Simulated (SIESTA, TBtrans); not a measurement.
## 1 layer of Rh in Ag(111), on the host's in-plane sites: electron transport, first of a series

How does the conductance change along a series of junctions, the first being 1 layer of Rh in Ag(111), on the host's in-plane sites? The current runs along the third cell vector; the first and last atoms are layers of the leads.

Calculated with SIESTA 5.4.2 and TBtrans 5.4.2; PBE, numerical atomic orbitals (DZP), PseudoDojo norm-conserving files converted to PSML; Green functions with half-infinite leads, in the first sound run; inputs show where later runs differ.

Report form: the programs' logs are mostly left out.

## Step 1: The structure

The cell holds 15 atoms: 14 Ag and 1 Rh. Its edges and angles: a = 2.934 Å, b = 2.934 Å, c = 35.427 Å, α = 90.0°, β = 90.0°, γ = 60.0°. Regions: left electrode layer, 3 atoms (3 Ag); scattering region, 9 atoms (8 Ag and 1 Rh); right electrode layer, 3 atoms (3 Ag). The structure's axis is c.

Coordinates:

```xyz
15
Lattice="2.9345 0.0000 0.0000 1.4672 2.5413 0.0000 0.0000 0.0000 35.4274" Properties=species:S:1:pos:R:3 pbc="T T T"
Ag    0.0000    0.0000    1.1980
Ag    1.4672    0.8471    3.5940
Ag    2.9345    1.6942    5.9900
Ag    0.0000    0.0000    8.3860
Ag    1.4672    0.8471   10.7820
Ag    2.9345    1.6942   13.1780
Rh    0.0000    0.0000   15.3177
Ag    1.4672    0.8471   17.4574
Ag    2.9345    1.6942   19.8534
Ag    0.0000    0.0000   22.2494
Ag    1.4672    0.8471   24.6454
Ag    2.9345    1.6942   27.0414
Ag    0.0000    0.0000   29.4374
Ag    1.4672    0.8471   31.8334
Ag    2.9345    1.6942   34.2294
```

## Step 2: Bulk run of the lead

The half-infinite leads enter through self-energies, which come from the Hamiltonian of one bulk principal layer. This run also gives the lead's Fermi level, to which the junction is matched.

File ELEC.fdf:

```
SystemLabel ELEC
NumberOfAtoms 3
NumberOfSpecies 2
%block ChemicalSpeciesLabel
  1 47 Ag
  2 45 Rh
%endblock ChemicalSpeciesLabel
LatticeConstant 1.0 Ang
%block LatticeVectors
  2.934493 0.000000 0.000000
  1.467247 2.541346 0.000000
  0.000000 0.000000 7.188011
%endblock LatticeVectors
AtomicCoordinatesFormat Ang
%block AtomicCoordinatesAndAtomicSpecies
  0.000000 0.000000 1.198002 1
  1.467247 0.847115 3.594005 1
  2.934493 1.694230 5.990009 1
%endblock AtomicCoordinatesAndAtomicSpecies
XC.Functional GGA
XC.Authors PBE
PAO.BasisSize DZP
PAO.EnergyShift 0.01 Ry
PAO.SplitNorm 0.15
Mesh.Cutoff 300 Ry
ElectronicTemperature 300 K
Spin non-polarized
MaxSCFIterations 200
SCF.MustConverge true
SCF.DM.Tolerance 0.0001
SCF.H.Tolerance 0.001 eV
SCF.Mixer.Method Pulay
SCF.Mixer.Weight 0.05
SCF.Mixer.History 10
WriteMullikenPop 1
%block kgrid.MonkhorstPack
  10 0 0 0.0
  0 10 0 0.0
  0 0 14 0.0
%endblock kgrid.MonkhorstPack
Diag.ParallelOverK true
TS.HS.Save true
TS.DE.Save true
```

The run is started by

```console
> OMP_NUM_THREADS=1 mpirun -n 4 siesta ELEC.fdf > s0.lead.out
```

Elapsed: 13 s, on 4 MPI ranks of Arm Neoverse V1, shared host; peak memory 0.68 GiB.

Numbers from this step:

```
free energy                                    : -12651.3968 eV
Fermi energy                                   : -2.131 eV
orbitals                                       : 57
largest coupling past the next principal layer : 0 eV
```

SIESTA lists orbital radii in bohr. The longest on the lead's atoms, 6.90 bohr, is 3.65 Å, so two such orbitals overlap up to 7.30 Å; the nearest atoms of layers two apart are 9.73 Å apart. The projectors of the pseudopotentials let the Hamiltonian reach a little farther than the overlap.

The open system couples each principal layer to its neighbours alone. The stored Hamiltonian has no element past the next layer.

## Step 3: The junction at zero bias, 15 atoms, case layers 1

This step: PBE, numerical atomic orbitals (DZP), PseudoDojo norm-conserving files converted to PSML; periodic run of the junction (SIESTA 5.4.2).

The junction runs as a periodic cell, and its Hamiltonian is saved for the transmission.

File DEV.fdf:

```
SystemLabel DEV
NumberOfAtoms 15
NumberOfSpecies 2
%block ChemicalSpeciesLabel
  1 47 Ag
  2 45 Rh
%endblock ChemicalSpeciesLabel
LatticeConstant 1.0 Ang
%block LatticeVectors
  2.934493 0.000000 0.000000
  1.467247 2.541346 0.000000
  0.000000 0.000000 35.427437
%endblock LatticeVectors
AtomicCoordinatesFormat Ang
%block AtomicCoordinatesAndAtomicSpecies
  0.000000 0.000000 1.198002 1
  1.467247 0.847115 3.594005 1
  2.934493 1.694230 5.990009 1
  0.000000 0.000000 8.386013 1
  1.467247 0.847115 10.782016 1
  2.934493 1.694230 13.178020 1
  0.000000 0.000000 15.317715 2
  1.467247 0.847115 17.457410 1
  2.934493 1.694230 19.853414 1
  0.000000 0.000000 22.249417 1
  1.467247 0.847115 24.645421 1
  2.934493 1.694230 27.041425 1
  0.000000 0.000000 29.437428 1
  1.467247 0.847115 31.833432 1
  2.934493 1.694230 34.229436 1
%endblock AtomicCoordinatesAndAtomicSpecies
XC.Functional GGA
XC.Authors PBE
PAO.BasisSize DZP
PAO.EnergyShift 0.01 Ry
PAO.SplitNorm 0.15
Mesh.Cutoff 300 Ry
ElectronicTemperature 300 K
Spin non-polarized
MaxSCFIterations 200
SCF.MustConverge true
SCF.DM.Tolerance 0.0001
SCF.H.Tolerance 0.001 eV
SCF.Mixer.Method Pulay
SCF.Mixer.Weight 0.05
SCF.Mixer.History 10
WriteMullikenPop 1
%block kgrid.MonkhorstPack
  10 0 0 0.0
  0 10 0 0.0
  0 0 2 0.0
%endblock kgrid.MonkhorstPack
%block TS.Elecs
  Left
  Right
%endblock TS.Elecs
%block TS.Elec.Left
  HS ELEC.TSHS
  DM-init bulk
  chemical-potential Left
  semi-inf-direction -A3
  electrode-position 1
  bulk true
  Eta 0.0001 eV
  Out-of-core true
  tbt.Out-of-core false
%endblock TS.Elec.Left
%block TS.Elec.Right
  HS ELEC.TSHS
  DM-init bulk
  chemical-potential Right
  semi-inf-direction +A3
  electrode-position end -1
  bulk true
  Eta 0.0001 eV
  Out-of-core true
  tbt.Out-of-core false
%endblock TS.Elec.Right
%block TS.ChemPots
  Left
  Right
%endblock TS.ChemPots
%block TS.ChemPot.Left
  mu V/2
  contour.eq
    begin
      C-Left
      T-Left
    end
%endblock TS.ChemPot.Left
%block TS.Contour.C-Left
  part circle
  from -110.0 eV + V/2 to -10 kT + V/2
  points 40
  method g-legendre
%endblock TS.Contour.C-Left
%block TS.Contour.T-Left
  part tail
  from prev to inf
  points 10
  method g-fermi
%endblock TS.Contour.T-Left
%block TS.ChemPot.Right
  mu -V/2
  contour.eq
    begin
      C-Right
      T-Right
    end
%endblock TS.ChemPot.Right
%block TS.Contour.C-Right
  part circle
  from -110.0 eV - V/2 to -10 kT - V/2
  points 40
  method g-legendre
%endblock TS.Contour.C-Right
%block TS.Contour.T-Right
  part tail
  from prev to inf
  points 10
  method g-fermi
%endblock TS.Contour.T-Right
TS.Elecs.Neglect.Principal true
TS.Contours.Eq.Pole 2.5 eV
%block TS.Contours.nEq
  neq
%endblock TS.Contours.nEq
%block TS.Contour.nEq.neq
  part line
  from -|V|/2 - 5 kT to |V|/2 + 5 kT
  delta 0.02 eV
  method mid-rule
%endblock TS.Contour.nEq.neq
Diag.ParallelOverK true
SaveElectrostaticPotential true
DM.UseSaveDM true
SolutionMethod diagon
TS.HS.Save true
```

The run is started by

```console
> OMP_NUM_THREADS=1 mpirun -n 4 siesta DEV.fdf > s0.scf0.out
```

Elapsed: 1.8 min, on 4 MPI ranks; peak memory 0.92 GiB.

This step gave:

- free energy: -62229.7826 eV
- Fermi energy: -2.267 eV
- orbitals: 285
- lead step: 0.01753 eV

This run is periodic; the leads' self-energies come in only at the next step. Counted from each run's Fermi level, the end layer's on-site energies lie 0.018 eV from those of the bulk electrode, a small step on average.

## Step 4: T(E) at 0 V, 15 atoms, case layers 1

This step: PBE, numerical atomic orbitals (DZP), PseudoDojo norm-conserving files converted to PSML; Hamiltonian of the periodic cell between leads' self-energies (TBtrans 5.4.2).

T(E) comes from the Green function of the saved Hamiltonian with both leads attached, energy by energy.

File TBT.fdf:

```
TS.Voltage 0 eV
TBT.HS DEV.TSHS
%block TBT.k
  18 0 0 0.0
  0 18 0 0.0
  0 0 1 0.0
%endblock TBT.k
%block TBT.Contour.line
  from -1.02 eV to 1.02 eV
  delta 0.04 eV
  method mid-rule
%endblock TBT.Contour.line
TBT.T.Bulk true
TBT.DOS.Gf true
TBT.T.Eig 0
TBT.Elecs.Eta 0.0001 eV
%include DEV.fdf
```

The run is started by

```console
> OMP_NUM_THREADS=1 mpirun -n 4 tbtrans TBT.fdf > s0.tbt0.out
```

Wall time 56 s (4 MPI ranks); peak memory 0.18 GiB.

Numbers from this step:

- transmission at the Fermi level: 0.6665
- open channels of the lead: 0.8053
- conductance: 0.6323 G₀
- conductance per area: 6.57e14 S/m²

One spin. The transmission by energy, zero at the Fermi level:

energy (eV), transmission and a bar from the least value:
```
   -1.000      0.483 ####
   -0.960      0.491 #####
   -0.880      0.498 ######
   -0.840      0.498 ######
   -0.800      0.496 ######
   -0.720      0.490 #####
   -0.680      0.478 ###
   -0.640      0.489 #####
   -0.560      0.480 ####
   -0.520      0.472 ##
   -0.440      0.455 
   -0.400      0.463 #
   -0.360      0.497 ######
   -0.280      0.515 #########
   -0.240      0.528 ##########
   -0.200      0.530 ###########
   -0.120      0.554 ##############
   -0.080      0.576 #################
   -0.040      0.613 ######################
    0.000      0.667 ##############################
    0.040      0.639 ##########################
    0.080      0.600 #####################
    0.120      0.603 #####################
    0.200      0.620 #######################
    0.240      0.629 #########################
    0.280      0.633 #########################
    0.360      0.627 ########################
    0.400      0.614 #######################
    0.440      0.595 ####################
    0.520      0.554 ##############
    0.560      0.553 ##############
    0.640      0.592 ###################
    0.680      0.607 ######################
    0.720      0.615 #######################
    0.800      0.620 #######################
    0.840      0.617 #######################
    0.880      0.613 ######################
    0.960      0.602 #####################
    1.000      0.598 ####################
```

At the mean Fermi level; k in fractions of b1, b2. Transmission by k, the first 40 of 164 rows:

```csv
k1,k2,weight,t
-0.4444,2.16e-17,0.006173,0.9957
-0.3889,2.33e-17,0.006173,0.9097
-0.3333,1.79e-17,0.006173,0.9598
-0.2778,2.32e-17,0.006173,0.9434
-0.2222,1.08e-17,0.006173,0.8708
-0.1667,8.97e-18,0.006173,0.717
-0.1111,5.39e-18,0.006173,0.4375
-0.05556,2.70e-18,0.006173,3.26e-8
0,0,0.003086,3.30e-8
0.5,-1.28e-17,0.003086,0.8036
-0.4444,0.05556,0.006173,0.948
-0.3889,0.05556,0.006173,0.9229
-0.3333,0.05556,0.006173,0.9314
-0.2778,0.05556,0.006173,0.944
-0.2222,0.05556,0.006173,0.9888
-0.1667,0.05556,0.006173,0.9876
-0.1111,0.05556,0.006173,0.9918
-0.05556,0.05556,0.006173,0.9492
0,0.05556,0.006173,3.26e-8
0.05556,0.05556,0.006173,3.26e-8
0.1111,0.05556,0.006173,0.9528
0.1667,0.05556,0.006173,0.9917
0.2222,0.05556,0.006173,0.9875
0.2778,0.05556,0.006173,0.9888
0.3333,0.05556,0.006173,0.9442
0.3889,0.05556,0.006173,0.9314
0.4444,0.05556,0.006173,0.9224
0.5,0.05556,0.006173,0.9479
-0.4444,0.1111,0.006173,1.33e-11
-0.3889,0.1111,0.006173,0.001814
-0.3333,0.1111,0.006173,0.7796
-0.2778,0.1111,0.006173,0.9471
-0.2222,0.1111,0.006173,0.9309
-0.1667,0.1111,0.006173,0.9908
-0.1111,0.1111,0.006173,0.9855
-0.05556,0.1111,0.006173,0.9918
0,0.1111,0.006173,0.4375
0.05556,0.1111,0.006173,0.9528
0.1111,0.1111,0.006173,0.4375
0.1667,0.1111,0.006173,0.9917
```

Mulliken DOS an atom, one spin over height of the atomic layer and energy from the Fermi level.

Values in states/eV, 22 rows by 9 columns, each cell a mean:
```
0.15 0.15 0.11 0.33 0.11 0.15 0.15 0.12 0.11
0.16 0.15 0.11 0.30 0.11 0.15 0.17 0.15 0.11
0.17 0.15 0.10 0.28 0.10 0.15 0.19 0.20 0.15
0.15 0.14 0.09 0.32 0.09 0.14 0.17 0.21 0.20
0.11 0.12 0.09 0.47 0.09 0.12 0.11 0.15 0.14
0.10 0.11 0.09 0.64 0.09 0.11 0.10 0.12 0.12
0.10 0.11 0.09 0.43 0.09 0.11 0.10 0.11 0.11
0.10 0.12 0.09 0.32 0.09 0.11 0.10 0.11 0.11
0.10 0.12 0.10 0.37 0.09 0.12 0.11 0.11 0.12
0.11 0.13 0.11 0.76 0.11 0.13 0.11 0.11 0.12
0.12 0.13 0.12 1.18 0.12 0.13 0.13 0.11 0.11
0.13 0.13 0.13 1.21 0.13 0.13 0.15 0.12 0.11
0.14 0.14 0.13 1.03 0.13 0.14 0.16 0.15 0.12
0.15 0.13 0.14 1.19 0.14 0.13 0.17 0.17 0.14
0.16 0.13 0.14 1.09 0.14 0.14 0.17 0.18 0.14
0.15 0.12 0.12 0.89 0.12 0.12 0.16 0.19 0.18
0.11 0.10 0.12 0.84 0.12 0.09 0.11 0.13 0.14
0.09 0.09 0.10 0.67 0.10 0.09 0.09 0.08 0.08
0.09 0.10 0.09 0.49 0.09 0.10 0.09 0.09 0.09
0.09 0.10 0.08 0.36 0.08 0.10 0.09 0.09 0.09
0.10 0.10 0.09 0.44 0.09 0.10 0.10 0.10 0.10
0.10 0.10 0.10 0.56 0.10 0.10 0.10 0.10 0.10
```
Columns: height of the atomic layer (Å) from 8.39 to 27.0 (not evenly spaced); rows upwards: energy from the Fermi level (eV) from -1 to 1.

One spin. The open channels of the lead by energy, zero at the Fermi level:

```csv
energy (eV),open channels of the lead
-1.000,0.670
-0.920,0.670
-0.800,0.670
-0.720,0.670
-0.600,0.670
-0.520,0.707
-0.440,0.744
-0.320,0.818
-0.240,0.824
-0.160,0.824
-0.040,0.824
0.000,0.805
0.040,0.805
0.160,0.805
0.240,0.805
0.320,0.805
0.440,0.805
0.520,0.805
0.600,0.805
0.720,0.879
0.800,0.879
0.920,0.879
1.000,0.879
```

One spin; device region. The density of states, device by energy, zero at the Fermi level; read off at these points:

```csv
energy (eV),"density of states, device (states/eV)"
-1.000,1.38
-0.920,1.30
-0.800,1.09
-0.720,1.11
-0.600,1.40
-0.520,1.79
-0.440,1.87
-0.320,2.30
-0.280,2.40
-0.240,2.39
-0.160,2.11
-0.040,2.15
0.000,2.70
0.040,1.66
0.080,2.44
0.160,1.45
0.240,1.22
0.320,1.14
0.440,1.33
0.480,1.52
0.520,1.49
0.600,1.36
0.720,1.53
0.800,1.47
0.920,1.39
1.000,1.36
```

The conductance is 0.632 G0. By hand: With G0 = 2e²/h = 77.48 µS, G = 0.632 × 77.48 µS = 49.0 µS, a resistance of 20.4 kΩ a cell. Per area that is a resistance of 0.00152 Ω µm², or 0.336 fΩ m² once the contact resistance of the lead's 0.8113 channels (thermal mean) is taken off.

## Step 5: The junction at zero bias, 15 atoms, case layers 2

This step: PBE, numerical atomic orbitals (DZP), PseudoDojo norm-conserving files converted to PSML; periodic run of the junction (SIESTA 5.4.2).

System of this step: 2 layers of Rh in Ag(111), on the host's in-plane sites. The cell holds 15 atoms: 13 Ag and 2 Rh. Its edges and angles: a = 2.934 Å, b = 2.934 Å, c = 34.915 Å, α = 90.0°, β = 90.0°, γ = 60.0°. Regions: left electrode layer, 3 atoms (3 Ag); scattering region, 9 atoms (7 Ag and 2 Rh); right electrode layer, 3 atoms (3 Ag). The structure's axis is c.

Changed here: layers 2.

Edit DEV.fdf of step 3 so:

```diff
@@ -11,3 +11,3 @@
   1.467247 2.541346 0.000000
-  0.000000 0.000000 35.427437
+  0.000000 0.000000 34.914820
 %endblock LatticeVectors
@@ -22,10 +22,10 @@
   0.000000 0.000000 15.317715 2
-  1.467247 0.847115 17.457410 1
-  2.934493 1.694230 19.853414 1
-  0.000000 0.000000 22.249417 1
-  1.467247 0.847115 24.645421 1
-  2.934493 1.694230 27.041425 1
-  0.000000 0.000000 29.437428 1
-  1.467247 0.847115 31.833432 1
-  2.934493 1.694230 34.229436 1
+  1.467247 0.847115 17.201102 2
+  2.934493 1.694230 19.340797 1
+  0.000000 0.000000 21.736801 1
+  1.467247 0.847115 24.132804 1
+  2.934493 1.694230 26.528808 1
+  0.000000 0.000000 28.924811 1
+  1.467247 0.847115 31.320815 1
+  2.934493 1.694230 33.716819 1
 %endblock AtomicCoordinatesAndAtomicSpecies
```

The run is started by

```console
> OMP_NUM_THREADS=1 mpirun -n 4 siesta DEV.fdf > s1.scf0.out
```

Run time: 97 s. Hardware: 4 MPI ranks; peak memory 0.93 GiB.

Counted from each run's Fermi level, the end layer's on-site energies lie 0.012 eV from those of the bulk electrode, a small step on average.

## Step 6: Transmission at zero bias, 15 atoms, case layers 2

This step: PBE, numerical atomic orbitals (DZP), PseudoDojo norm-conserving files converted to PSML; Hamiltonian of the periodic cell between leads' self-energies (TBtrans 5.4.2).

TBT.fdf is that of step 4.

The run is started by

```console
> OMP_NUM_THREADS=1 mpirun -n 4 tbtrans TBT.fdf > s1.tbt0.out
```

The job ended after 55 s (4 MPI ranks; peak memory 0.19 GiB).

One spin. Transmission against energy, zero at the Fermi level:

energy (eV), transmission and a bar from the least value:
```
   -1.000      0.489 ################
   -0.920      0.546 #####################
   -0.880      0.563 #######################
   -0.800      0.573 ########################
   -0.720      0.577 ########################
   -0.640      0.560 #######################
   -0.600      0.555 ######################
   -0.520      0.547 #####################
   -0.440      0.555 ######################
   -0.360      0.571 ########################
   -0.320      0.560 #######################
   -0.240      0.556 ######################
   -0.160      0.575 ########################
   -0.120      0.576 ########################
   -0.040      0.537 ####################
    0.000      0.531 ####################
    0.040      0.537 ####################
    0.120      0.448 ############
    0.160      0.411 ########
    0.240      0.362 ###
    0.320      0.338 #
    0.360      0.331 
    0.440      0.349 ##
    0.520      0.457 ############
    0.600      0.528 ###################
    0.640      0.551 ######################
    0.720      0.587 #########################
    0.800      0.609 ###########################
    0.880      0.618 ############################
    0.920      0.623 #############################
    1.000      0.635 ##############################
```

The conductance is 0.531 G0, 16 % under that of the case layers 1. Per area that is a resistance of 0.00181 Ω µm², or 0.625 fΩ m² once the contact resistance of the lead's 0.8113 channels (thermal mean) is taken off.

## Step 7: The junction at zero bias, 15 atoms, case layers 3

This step: PBE, numerical atomic orbitals (DZP), PseudoDojo norm-conserving files converted to PSML; periodic run of the junction (SIESTA 5.4.2).

System of this step: 3 layers of Rh in Ag(111), on the host's in-plane sites. The cell holds 15 atoms: 12 Ag and 3 Rh. Cell: a = 2.934 Å, b = 2.934 Å, c = 34.402 Å, α = 90.0°, β = 90.0°, γ = 60.0°. Regions: left electrode layer, 3 atoms (3 Ag); scattering region, 9 atoms (6 Ag and 3 Rh); right electrode layer, 3 atoms (3 Ag). The structure's axis is c.

Changed here: layers 3.

Edit DEV.fdf of step 5 so:

```diff
@@ -11,3 +11,3 @@
   1.467247 2.541346 0.000000
-  0.000000 0.000000 34.914820
+  0.000000 0.000000 34.402204
 %endblock LatticeVectors
@@ -23,9 +23,9 @@
   1.467247 0.847115 17.201102 2
-  2.934493 1.694230 19.340797 1
-  0.000000 0.000000 21.736801 1
-  1.467247 0.847115 24.132804 1
-  2.934493 1.694230 26.528808 1
-  0.000000 0.000000 28.924811 1
-  1.467247 0.847115 31.320815 1
-  2.934493 1.694230 33.716819 1
+  2.934493 1.694230 19.084488 2
+  0.000000 0.000000 21.224184 1
+  1.467247 0.847115 23.620187 1
+  2.934493 1.694230 26.016191 1
+  0.000000 0.000000 28.412194 1
+  1.467247 0.847115 30.808198 1
+  2.934493 1.694230 33.204202 1
 %endblock AtomicCoordinatesAndAtomicSpecies
```

The run is started by

```console
> OMP_NUM_THREADS=1 mpirun -n 4 siesta DEV.fdf > s2.scf0.out
```

Wall time 1.9 min (4 MPI ranks); peak memory 0.92 GiB.

Counted from each run's Fermi level, the end layer's on-site energies lie 0.0083 eV from those of the bulk electrode, a small step on average. The largest force on an atom between the electrode layers is 1.4 eV/Å, so this geometry lies well off its minimum at this level.

## Step 8: T(E) at 0 V, 15 atoms, case layers 3

This step: PBE, numerical atomic orbitals (DZP), PseudoDojo norm-conserving files converted to PSML; Hamiltonian of the periodic cell between leads' self-energies (TBtrans 5.4.2).

TBT.fdf is that of step 6.

The run is started by

```console
> OMP_NUM_THREADS=1 mpirun -n 4 tbtrans TBT.fdf > s2.tbt0.out
```

Wall time 56 s (4 MPI ranks); peak memory 0.22 GiB.

One spin. Transmission against energy, zero at the Fermi level:

energy (eV), transmission and a bar from the least value:
```
   -1.000      0.459 ###
   -0.960      0.480 #####
   -0.880      0.454 ##
   -0.840      0.452 ##
   -0.800      0.454 ##
   -0.720      0.449 ##
   -0.680      0.444 #
   -0.640      0.440 #
   -0.560      0.436 
   -0.520      0.455 ##
   -0.480      0.485 ######
   -0.440      0.465 ####
   -0.400      0.460 ###
   -0.360      0.493 #######
   -0.280      0.556 ###############
   -0.240      0.576 #################
   -0.200      0.597 ####################
   -0.120      0.639 #########################
   -0.080      0.625 #######################
   -0.040      0.678 ##############################
    0.000      0.661 ############################
    0.040      0.662 ############################
    0.080      0.644 ##########################
    0.120      0.635 #########################
    0.200      0.614 ######################
    0.240      0.594 ####################
    0.280      0.583 ##################
    0.360      0.613 ######################
    0.400      0.656 ###########################
    0.440      0.596 ####################
    0.520      0.551 ##############
    0.560      0.539 #############
    0.640      0.516 ##########
    0.680      0.547 ##############
    0.720      0.560 ###############
    0.800      0.537 ############
    0.840      0.527 ###########
    0.880      0.526 ###########
    0.960      0.543 #############
    1.000      0.553 ###############
```

The conductance is 0.660 G0, 4.4 % over that of the case layers 1. Per area that is a resistance of 0.00146 Ω µm², or 0.272 fΩ m² once the contact resistance of the lead's 0.8113 channels (thermal mean) is taken off.

(Continued in part 2 of 2.)

[Logs are printed without paths, hosts, clocks, repeated set-up lines and the standing remarks that a program may print on its own settings, such as how far it seeks lower states.]

[Hosts, paths, dates, database ids (printed as entryN), source tags and the programs' standing remarks are cut or masked in the printed files.]
